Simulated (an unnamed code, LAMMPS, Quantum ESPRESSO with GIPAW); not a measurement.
# Si5Al8Sr5O27: from melt to NMR spectrum

Which local units give which NMR lines? A small periodic model is made and every site computed. The system is an aluminosilicate glass of 45 atoms, Si5Al8Sr5O27.

## 1. A classical quench

A glass has no crystal structure to start from, so one is made by melting and cooling.

5 SiO2, 4 Al2O3 and 5 SrO are placed at random in a cube, melted at 3500 K and cooled at 50 K/ps under a pair potential with partial charges, then annealed from 600 K and put through a short minimisation. The parameters are a working set for making starting structures, not a validated force field for this composition.

The input, glass.data:

```
glass

45 atoms
4 atom types

0 8.5862 xlo xhi
0 8.5862 ylo yhi
0 8.5862 zlo zhi

Masses

1 28.085 # Si
2 26.982 # Al
3 87.620 # Sr
4 15.999 # O

Atoms # charge

1 1 2.4000 4.0901 1.8770 3.4480
2 1 2.4000 5.2831 8.5716 5.1474
3 1 2.4000 5.1489 3.2040 4.7467
4 1 2.4000 8.0786 8.1952 5.4638
5 1 2.4000 7.2044 6.1608 8.0912
6 2 1.8000 0.0301 2.0347 6.6858
7 2 1.8000 4.1206 2.7389 7.0817
8 2 1.8000 5.5138 0.2634 0.4368
9 2 1.8000 1.0987 4.4825 3.4376
10 2 1.8000 4.9543 5.0746 4.4005
11 2 1.8000 6.0584 1.3797 2.5512
12 2 1.8000 2.8528 3.4964 3.0734
13 2 1.8000 0.8231 6.6374 3.7793
14 3 1.2000 6.0317 1.8202 6.4614
15 3 1.2000 2.4257 0.5752 5.8981
16 3 1.2000 0.0553 2.9866 3.4870
17 3 1.2000 6.4168 3.7027 7.5000
18 3 1.2000 2.5644 2.4323 5.9723
19 4 -1.2000 4.4883 7.1472 3.4394
20 4 -1.2000 5.6547 5.9191 2.7894
21 4 -1.2000 2.7876 7.8542 2.1186
22 4 -1.2000 2.5755 1.1133 0.2017
23 4 -1.2000 6.3564 5.7253 6.0279
24 4 -1.2000 3.0642 6.8899 7.4724
[... 18 lines left out ...]
43 4 -1.2000 6.9830 6.7384 4.5797
44 4 -1.2000 0.4381 6.0622 0.4418
45 4 -1.2000 1.4696 6.3916 5.8961
```

The input, in.glass:

```
units metal
atom_style charge
boundary p p p
read_data glass.data
pair_style hybrid/overlay coul/dsf 0.25 8.0 pedone 5.5
pair_coeff * * coul/dsf
pair_coeff 1 1 pedone 0 1 1 20 # Si-Si
pair_coeff 1 2 pedone 0 1 1 20 # Si-Al
pair_coeff 1 3 pedone 0 1 1 20 # Si-Sr
pair_coeff 1 4 pedone 0.340554 2.0067 2.1 1 # Si-O
pair_coeff 2 2 pedone 0 1 1 20 # Al-Al
pair_coeff 2 3 pedone 0 1 1 20 # Al-Sr
pair_coeff 2 4 pedone 0.361581 1.900442 2.164818 0.9 # Al-O
pair_coeff 3 3 pedone 0 1 1 20 # Sr-Sr
pair_coeff 3 4 pedone 0.019623 1.886 3.32833 3 # Sr-O
pair_coeff 4 4 pedone 0.042395 1.379316 3.618701 22 # O-O
neigh_modify every 1 delay 0 check yes one 4000
minimize 1e-6 1e-6 300 3000
reset_timestep 0
timestep 0.001
velocity all create 3500 6169 mom yes rot yes
thermo_style custom step temp pe press vol density
thermo 5000
fix 1 all nvt temp 3500 3500 0.1
run 20000
unfix 1
timestep 0.002
thermo 2666
dump 1 all custom 6400 quench.dump id type xs ys zs
dump_modify 1 sort id
fix 2 all nvt temp 3500 300 0.1
run 32000
unfix 2
undump 1
thermo 2500
fix 3 all npt temp 600 300 0.1 iso 1.0 1.0 1.0
run 15000
unfix 3
fix 4 all box/relax iso 0.0
minimize 1e-10 1e-8 2000 20000
write_dump all custom final.dump id type xs ys zs modify sort id
```

Started as:

```sh
lmp -in in.glass -log none -nocite
```

Numbers of over 12 decimals in the logs are rounded to 6 here.

What it wrote:

```text
LAMMPS
  orthogonal box = (0 0 0) to (8.5862 8.5862 8.5862)
  45 atoms
   Step          Temp          E_pair         E_mol          TotEng         Press
         0   0             -149.22099      0             -149.22099      455412.08
        92   0             -597.22695      0             -597.22695     -21017.444
92 steps with 45 atoms
Minimization stats:
  Stopping criterion = linesearch alpha is zero
  Energy initial, next-to-last, final =
     -149.220992191253   -597.22694746781   -597.22694746781
   Step          Temp          PotEng         Press          Volume        Density
         0   3500          -597.22695      12571.895      632.99897      3.2170804
      5000   3978.4183     -582.06987      44839.141      632.99897      3.2170804
     10000   3223.7921     -579.55106      40506.043      632.99897      3.2170804
     15000   3781.042      -579.80675      72007.547      632.99897      3.2170804
     20000   3108.4355     -576.78463      78340.72       632.99897      3.2170804
20000 steps with 45 atoms
   Step          Temp          PotEng         Press          Volume        Density
     20000   3108.4355     -576.78463      78340.72       632.99897      3.2170804
     21328   4061.8085     -581.57672      15802.311      632.99897      3.2170804
     23994   2411.6068     -578.98243      80152.247      632.99897      3.2170804
     26660   2716.9308     -584.81044     -7420.7183      632.99897      3.2170804
     29326   2678.058      -582.07714      35471.281      632.99897      3.2170804
     31992   1952.921      -590.44455      2394.2462      632.99897      3.2170804
     34658   1970.8156     -593.11224     -20213.863      632.99897      3.2170804
     37324   1992.1871     -594.63734     -34306.621      632.99897      3.2170804
     39990   1384.322      -596.75882      6460.8654      632.99897      3.2170804
     42656   1104.0032     -595.52221     -7115.9059      632.99897      3.2170804
     45322   856.03024     -598.6197      -29531.617      632.99897      3.2170804
     47988   738.28129     -600.33676     -14302.39       632.99897      3.2170804
     50654   380.96937     -602.09859     -23954.289      632.99897      3.2170804
     52000   366.84562     -603.09721     -24356.447      632.99897      3.2170804
32000 steps with 45 atoms
   Step          Temp          PotEng         Press          Volume        Density
     52000   366.84562     -603.09721     -24356.447      632.99897      3.2170804
     52500   719.89794     -601.69411     -1857.9816      606.29303      3.358786
     55000   574.55462     -601.49238     -1327.4865      578.32461      3.5212206
     57500   497.79239     -602.47762      3260.2899      575.68931      3.5373395
     60000   397.39082     -602.32913     -1478.4123      590.48123      3.448727
     62500   498.60192     -603.76117      14194.533      573.07857      3.5534544
     65000   314.40232     -603.41192     -6713.4096      598.55723      3.4021952
     67000   325.05633     -603.51833      9934.9882      577.46144      3.526484
15000 steps with 45 atoms
WARNING: Energy due to 1 extra global DOFs will be included in minimizer energies
   Step          Temp          PotEng         Press          Volume        Density
     67000   325.05633     -603.51833      9934.9882      577.46144      3.526484
     67096   325.05633     -605.40354      3560.6678      577.10273      3.528676
96 steps with 45 atoms
Minimization stats:
  Stopping criterion = energy tolerance
  Energy initial, next-to-last, final =
      -603.51832698628  -605.403544098638  -605.403544117403
```

## 2. DFT relaxation

NMR parameters follow bond lengths and angles closely, so the start is relaxed by DFT first. Cell and atoms are free.

This step: DFT, PBE, plane waves, PAW, scalar-relativistic, relaxation; PAW set soft_1 (unnamed code).

The input, input.yaml:

```yaml
crystal:
  lattice:
    - [8.325641539, 0.0, 0.0]
    - [0.0, 8.325641539, 0.0]
    - [0.0, 0.0, 8.325641539]
  atoms:
    - { symbol: Si, position: [0.890068, 0.443889, 0.881166] }
    - { symbol: Si, position: [0.19263, 0.865522, 0.819414] }
    - { symbol: Si, position: [0.078132, 0.649533, 0.403054] }
    - { symbol: Si, position: [0.748025, 0.7848, 0.891794] }
    - { symbol: Si, position: [0.496691, 0.66035, 0.12301] }
    - { symbol: Al, position: [0.86966, 0.876331, 0.575002] }
    - { symbol: Al, position: [0.794035, 0.279268, 0.201182] }
    - { symbol: Al, position: [0.739249, 0.579907, 0.421926] }
    - { symbol: Al, position: [0.792037, 0.237284, 0.556874] }
    - { symbol: Al, position: [0.065795, 0.046177, 0.361211] }
    - { symbol: Al, position: [0.67046, 0.95507, 0.215847] }
    - { symbol: Al, position: [0.469686, 0.603292, 0.741345] }
    - { symbol: Al, position: [0.138834, 0.5917, 0.062751] }
    - { symbol: Sr, position: [0.177176, 0.286517, 0.661733] }
    - { symbol: Sr, position: [0.564526, 0.169796, 0.869583] }
    - { symbol: Sr, position: [0.446211, 0.914539, 0.496218] }
    - { symbol: Sr, position: [0.447105, 0.370164, 0.409131] }
    - { symbol: Sr, position: [0.250039, 0.214019, 0.092054] }
    - { symbol: O, position: [0.762364, 0.90074, 0.037509] }
    - { symbol: O, position: [0.206231, 0.535021, 0.475071] }
    - { symbol: O, position: [0.034797, 0.872287, 0.716057] }
    - { symbol: O, position: [0.964441, 0.15188, 0.2117] }
    - { symbol: O, position: [0.718275, 0.877936, 0.731567] }
    - { symbol: O, position: [0.566854, 0.682828, 0.935884] }
    - { symbol: O, position: [0.78132, 0.361007, 0.012927] }
    - { symbol: O, position: [0.020767, 0.579683, 0.230324] }
    - { symbol: O, position: [0.751862, 0.877782, 0.386661] }
    - { symbol: O, position: [0.590312, 0.598344, 0.569529] }
    - { symbol: O, position: [0.415895, 0.417609, 0.79278] }
    - { symbol: O, position: [0.861045, 0.34824, 0.719464] }
    - { symbol: O, position: [0.914496, 0.654972, 0.509176] }
    - { symbol: O, position: [0.339184, 0.553713, 0.128016] }
    - { symbol: O, position: [0.855702, 0.631332, 0.879772] }
    - { symbol: O, position: [0.934196, 0.089385, 0.522323] }
    - { symbol: O, position: [0.483912, 0.841291, 0.190933] }
    - { symbol: O, position: [0.07591, 0.433798, 0.936216] }
    - { symbol: O, position: [0.118562, 0.837539, 0.378464] }
    - { symbol: O, position: [0.602078, 0.171192, 0.575543] }
    - { symbol: O, position: [0.156347, 0.779069, 0.9855] }
    - { symbol: O, position: [0.327465, 0.754494, 0.73087] }
    - { symbol: O, position: [0.27152, 0.040206, 0.842242] }
    - { symbol: O, position: [0.618283, 0.155558, 0.201496] }
    - { symbol: O, position: [0.626753, 0.582248, 0.238962] }
    - { symbol: O, position: [0.788215, 0.368572, 0.393079] }
    - { symbol: O, position: [0.245063, 0.14495, 0.391189] }
  symmetry: { detect: false }
kpoints:
  mp_grid: { grid: [2, 2, 2] }
scf:
  occupations: { method: fermi_dirac, width: 0.05 }
hamiltonian:
  xc: pbe
  pseudopotentials: { kind: paw, paw: { folder: soft_1 } }
output:
  forces: true
  stress: true
relax:
  f_tol: 0.04
  max_steps: 100
  escape_saddle: false
  cell: { stress_tol: 0.4, fix: [] }
```

Started as:

```sh
dft run input.yaml --threads 4 --pin off --max-ram 14336MiB --backend cpu --events-out ev --progress --plain --runs-dir out
```

What it wrote:

```text
Engine: dft, aarch64-unknown-linux-gnu
Pseudopotentials: kind: paw
Pseudopotential: Si, paw, valence charge 4, recommended cutoff 420 eV (normal), soft_1/Si.paw
Pseudopotential: Al, paw, valence charge 3, recommended cutoff 420 eV (normal), soft_1/Al.paw
Pseudopotential: Sr, paw, valence charge 10, recommended cutoff 420 eV (normal), soft_1/Sr.paw
Pseudopotential: O, paw, valence charge 6, recommended cutoff 420 eV (normal), soft_1/O.paw
Functional definition: PBE
  parameter kappa = 0.804
  parameter beta = 0.066725
  exchange = pbe_x(kappa = kappa, mu = beta*pi^2/3)
  correlation = pbe_c(beta = beta)
Crystal: 45 atoms, lattice volume = 577.103 Å³
Basis set: ecut = 420 eV, 11123 PW (Γ), exchange–correlation on 120×120×120 points (8 copies of the dense FFT grid, shifted against one another)
Bands: 173, of which v1, the nominal top of the filled ones, is band 128 counted from 1 (127 counted from 0)
Symmetry: 1 space group operations
k-points: 8
Non-local potential: Si, projectors of the file, l = 0: 2, l = 1: 2, l = 2: 1
Non-local potential: Al, projectors of the file, l = 0: 2, l = 1: 2, l = 2: 1
Non-local potential: Sr, projectors of the file, l = 0: 3, l = 1: 2, l = 2: 2
Non-local potential: O, projectors of the file, l = 0: 2, l = 1: 2, l = 2: 1
PAW form: soft (Blöchl's): semilocal exchange-correlation on the pseudo side does not see the compensation charge
PAW one-centre angular grid: Si, 110 points (default); XC on 64 Gauss nodes
PAW one-centre angular grid: Al, 110 points (default); XC on 64 Gauss nodes
PAW one-centre angular grid: Sr, 110 points (default); XC on 64 Gauss nodes
PAW one-centre angular grid: O, 110 points (default); XC on 64 Gauss nodes
Initial density: superposition of atomic densities (chi_scale 0.1, normalization cell, long waves 9 % of neutral atoms (reshape's long-wave potential 1.09 eV rms, cloud 2.61 Å wide))
Initial wavefunctions: pseudopotential atomic-orbital guess
Functional: x = pbe(κ = 0.804, μ = 0.219515), c = pbe(β = 0.066725)
SCF iter   1: F=—  HF=-40606.835615 eV  |F-HF|=—  |Δ(HF+E_count)|=         —  Δρ=8.86e-2  dr2=8.05e1  ethr=3.10e-3  ⟨swp⟩=8.6  Hψ=8083  notcnv=0  defer=189
preconditioner: auto → Resta (q_TF=auto, 2.383 Å⁻¹)  ε∞=3.9  [insulator: Δε(μ)=0.301 eV  Ē_g=14.307 eV  σ=0.050 eV  W_gap=0.90  n_scr=122 (ndim 8)  ℏωp=24.2 eV  f_vac=0.004  D(μ)=2.34/eV (n_scr^D=6)  ε∞_Penn≈3.9]
SCF iter   2: F=—  HF=-40588.548500 eV  |F-HF|=—  |Δ(HF+E_count)|=    1.83e1  Δρ=4.28e-2  dr2=2.52e1  ethr=3.10e-3  ⟨swp⟩=3.0  Hψ=2714  notcnv=0  defer=274
SCF iter   3: F=—  HF=-40581.093029 eV  |F-HF|=—  |Δ(HF+E_count)|=    7.46e0  Δρ=1.32e-2  dr2=2.24e0  ethr=3.10e-3  ⟨swp⟩=4.4  Hψ=3740  notcnv=0  defer=292
SCF iter   4: F=—  HF=-40580.555956 eV  |F-HF|=—  |Δ(HF+E_count)|=   5.37e-1  Δρ=4.99e-3  dr2=2.29e-1  ethr=8.76e-4  ⟨swp⟩=3.0  Hψ=2327  notcnv=0  defer=308
SCF iter   5: F=—  HF=-40580.533926 eV  |F-HF|=—  |Δ(HF+E_count)|=   2.20e-2  Δρ=2.12e-3  dr2=2.48e-2  ethr=8.94e-5  ⟨swp⟩=2.9  Hψ=2118  notcnv=0  defer=308
SCF iter   6: F=—  HF=-40580.534209 eV  |F-HF|=—  |Δ(HF+E_count)|=   2.83e-4  Δρ=8.33e-4  dr2=3.27e-3  ethr=9.69e-6  ⟨swp⟩=2.0  Hψ=2152  notcnv=0  defer=308
SCF iter   7: F=—  HF=-40580.534684 eV  |F-HF|=—  |Δ(HF+E_count)|=   4.75e-4  Δρ=1.79e-4  dr2=2.05e-4  ethr=1.28e-6  ⟨swp⟩=2.0  Hψ=2108  notcnv=0  defer=308
SCF iter   8: F=—  HF=-40580.534897 eV  |F-HF|=—  |Δ(HF+E_count)|=   2.13e-4  Δρ=8.27e-5  dr2=3.47e-5  ethr=8.02e-8  ⟨swp⟩=2.0  Hψ=2043  notcnv=0  defer=308
SCF iter   9: F=—  HF=-40580.534577 eV  |F-HF|=—  |Δ(HF+E_count)|=   3.20e-4  Δρ=2.50e-5  dr2=3.86e-6  ethr=1.36e-8  ⟨swp⟩=2.0  Hψ=2276  notcnv=0  defer=308
SCF iter  10: F=—  HF=-40580.534580 eV  |F-HF|=—  |Δ(HF+E_count)|=   3.02e-6  Δρ=6.69e-6  dr2=3.60e-7  ethr=1.51e-9  ⟨swp⟩=2.0  Hψ=2044  notcnv=0  defer=308
[...]
E_local      = -14962.855012  (includes V_loc(G=0)·N_el)
  E_nonlocal   = 2764.629118
  E_hartree    = 5147.164565
  E_xc         = -3424.102966
  E_vxc        = -3756.708689  (∫ρ·V_xc dr)
  E_paw        = -24172.761736  (= ΣΔE_a)
  E_vpaw       = -1435.771189  (= ΣTr[D̂ρ^β])
  E_aug_tail   = 0.021346  (compensation charges beyond the density's cutoff)
  E_ewald      = -12143.076172
  E_smearing   = -0.000000  (= −TS)
  E_closure    = -0.000000  (closes the sum)
  Σ components = -40584.007466   (vs F -40584.007466, Δ=0.00e0)
--- Forces (eV/Å), atoms counted from 1 ---
  atom   1  Si     0.00290146    -0.00211038     0.00525010
  atom   2  Si     0.00134526     0.00047980    -0.00088000
  atom   3  Si     0.00336366     0.00207655     0.00021073
  atom   4  Si    -0.00460710     0.00515488    -0.00124077
  atom   5  Si    -0.00110433     0.00022863    -0.00019533
  atom   6  Al     0.00240106     0.00357279    -0.00378898
  atom   7  Al     0.00102139    -0.00457468     0.00492707
  atom   8  Al    -0.00174233    -0.00067174    -0.00029034
  atom   9  Al    -0.00422005     0.00095360    -0.00482514
  atom  10  Al     0.00678324     0.00524755     0.01020088
  atom  11  Al    -0.00309211    -0.00130594     0.00361253
  atom  12  Al    -0.00203459     0.00386535    -0.00056001
  atom  13  Al     0.00052427     0.00148609     0.00211734
  atom  14  Sr     0.00837339    -0.00411011    -0.01135792
[...]
atom  41  O     -0.00026525    -0.00008767     0.00278269
  atom  42  O      0.00157463     0.00227518    -0.00075237
  atom  43  O      0.00119587     0.00112256    -0.00123224
  atom  44  O      0.00417572     0.00257599    -0.00404295
  atom  45  O      0.00295281     0.00136455    -0.00002790
  max |Σ_I F_I| component: 4.40e-5 eV/Å
--- Stress (GPa, compression-positive) ---
        0.021361       0.008835      -0.006342
        0.008826      -0.004907       0.005329
       -0.006347       0.005321       0.017606
  P = ⅓ Tr σ = 0.0114 GPa (0.114 kbar)
--- Relaxed structure (18 steps of the walk, 17 accepted, 2 SCFs on fresh bases) ---
  F+E_penalty+E_count = -40584.00746589 eV   max|allowed force component| = 1.136e-2 eV/Å   (the final SCF, on the basis selected at the relaxed cell)
  cell:  # Å, volume = 604.3842 Å³
    - [8.571157, 0.138641, -0.198680]
    - [0.138641, 8.154937, 0.043775]
    - [-0.198680, 0.043775, 8.654008]
  atoms:
    - { symbol: Si, position: [0.895326, 0.429608, 0.899999] }
    - { symbol: Si, position: [0.205958, 0.869077, 0.798634] }
    - { symbol: Si, position: [0.088117, 0.662052, 0.394667] }
    - { symbol: Si, position: [0.735337, 0.776963, 0.895793] }
    - { symbol: Si, position: [0.498373, 0.665962, 0.108838] }
    - { symbol: Al, position: [0.866838, 0.873761, 0.585010] }
    - { symbol: Al, position: [0.799508, 0.271600, 0.215605] }
    - { symbol: Al, position: [0.728338, 0.615265, 0.412948] }
    - { symbol: Al, position: [0.775681, 0.254041, 0.563709] }
    - { symbol: Al, position: [0.064244, 0.066906, 0.399479] }
    - { symbol: Al, position: [0.662768, 0.944435, 0.211840] }
    - { symbol: Al, position: [0.467741, 0.597236, 0.720639] }
    - { symbol: Al, position: [0.155457, 0.586353, 0.058105] }
    - { symbol: Sr, position: [0.171743, 0.316694, 0.679576] }
    - { symbol: Sr, position: [0.565543, 0.184288, 0.866639] }
    - { symbol: Sr, position: [0.450423, 0.936640, 0.504402] }
    - { symbol: Sr, position: [0.438818, 0.374881, 0.386585] }
    - { symbol: Sr, position: [0.210628, 0.038269, 0.108972] }
    - { symbol: O, position: [0.755658, 0.903031, 0.036723] }
    - { symbol: O, position: [0.218083, 0.543459, 0.482646] }
    - { symbol: O, position: [0.042540, 0.871551, 0.703807] }
    - { symbol: O, position: [0.970712, 0.142909, 0.225870] }
    - { symbol: O, position: [0.717953, 0.871666, 0.729507] }
    - { symbol: O, position: [0.564632, 0.677997, 0.923162] }
    - { symbol: O, position: [0.783496, 0.344682, 0.020633] }
    - { symbol: O, position: [0.041971, 0.597485, 0.220381] }
    - { symbol: O, position: [0.714029, 0.857178, 0.398010] }
    - { symbol: O, position: [0.581502, 0.596836, 0.554901] }
    - { symbol: O, position: [0.409037, 0.411456, 0.782597] }
    - { symbol: O, position: [0.865920, 0.343408, 0.732126] }
    - { symbol: O, position: [0.922106, 0.669084, 0.495058] }
    - { symbol: O, position: [0.354758, 0.542367, 0.120156] }
[...]
- { symbol: O, position: [0.272359, 0.053812, 0.838202] }
    - { symbol: O, position: [0.621864, 0.157188, 0.213101] }
    - { symbol: O, position: [0.637194, 0.589989, 0.222742] }
    - { symbol: O, position: [0.785990, 0.384757, 0.396808] }
    - { symbol: O, position: [0.245215, 0.158317, 0.430178] }
[key lines of the parts left out:]
SCF converged after 4 iterations
Free energy (F): -40584.007466 eV
Fermi energy:    7.043164 eV
```

Wall time 5.4 min (4 threads of Arm Neoverse V1, shared host); peak memory 2.4 GiB; 21 min of CPU time.

Relaxation path:

| step | energy less that of the first step (eV) | largest force component (eV/Å) | pressure (GPa) | volume (Å³) |
| --- | --- | --- | --- | --- |
| 1 | 0.0000 | 2.8273 | 7.86 | 577.10 |
| 2 | -1.7381 | 1.3694 | 4.98 | 581.17 |
| 3 | -2.5960 | 0.8173 | 0.68 | 593.00 |
| 4 | -2.9935 | 0.5556 | -0.22 | 595.81 |
| 5 | -3.1040 | 0.3728 | -0.22 | 595.90 |
| 6 | -3.1764 | 0.1169 | 0.12 | 595.63 |
| 7 | -3.2040 | 0.1293 | -0.08 | 596.48 |
| 8 | -3.2347 | 0.1491 | -0.02 | 596.75 |
| 9 | -3.2692 | 0.2338 | -0.06 | 597.34 |
| 10 | -3.3005 | 0.2529 | 0.02 | 598.39 |
| 11 | -3.1177 | 0.9987 | -0.12 | 605.48 |
| 12 | -3.3556 | 0.1033 | -0.01 | 600.65 |
| 13 | -3.3540 | 0.1468 | -0.02 | 602.81 |
| 14 | -3.3644 | 0.0498 | 0.00 | 602.52 |
| 15 | -3.3652 | 0.0304 | -0.01 | 602.48 |
| 16* | -3.4675 | 0.0304 | 0.28 | 602.48 |
| 17 | -3.4635 | 0.0587 | -0.06 | 605.43 |
| 18 | -3.4669 | 0.0544 | -0.06 | 604.92 |
| 19 | -3.4690 | 0.0114 | 0.01 | 604.38 |
| 20* | -3.4729 | 0.0114 | 0.01 | 604.38 |

Relaxation steps marked * repeat the geometry before them on a plane-wave basis chosen anew for their cell, so energy and pressure can jump there. Relaxation step 11 was tried and not accepted.

| cell as run | before | after | change |
| --- | --- | --- | --- |
| a (Å) | 8.326 | 8.575 | +3.0 % |
| b (Å) | 8.326 | 8.156 | -2.0 % |
| c (Å) | 8.326 | 8.656 | +4.0 % |
| α (°) | 90.00 | 89.43 | -0.6 % |
| β (°) | 90.00 | 92.64 | +2.9 % |
| γ (°) | 90.00 | 88.11 | -2.1 % |
| volume (Å³/atom) | 12.82 | 13.43 | +4.7 % |

The atoms that moved most (Å, as changes of fractional coordinates times the final cell):

| atom | dx | dy | dz | length |
| --- | --- | --- | --- | --- |
| Sr18 | -0.366 | -1.438 | 0.147 | 1.491 |
| O27 | -0.329 | -0.173 | 0.105 | 0.386 |
| Al10 | -0.018 | 0.171 | 0.332 | 0.374 |
| O45 | -0.005 | 0.111 | 0.338 | 0.356 |
| Al8 | -0.087 | 0.286 | -0.074 | 0.308 |
| O40 | 0.152 | 0.158 | -0.211 | 0.304 |
| Sr14 | -0.046 | 0.246 | 0.157 | 0.295 |
| O35 | -0.126 | 0.135 | -0.207 | 0.278 |

[end of part 1 of 3]

[Banner, clock, file and message-heading lines were taken out of the pw.x and gipaw.x logs.]

[Logs are printed without paths, hosts, clocks, repeated set-up lines and the standing remarks that a program may print on its own settings, such as how far it seeks lower states.]

[Hosts, paths, dates, database ids (printed as entryN), source tags and the programs' standing remarks are cut or masked in the printed files.]

[Where a shifted k mesh is named, it is that of the shielding runs; field gradients and relaxations by the unnamed code can have run on the unshifted mesh.]

[This study's Quantum ESPRESSO runs used a patched development version (8.0dev).]
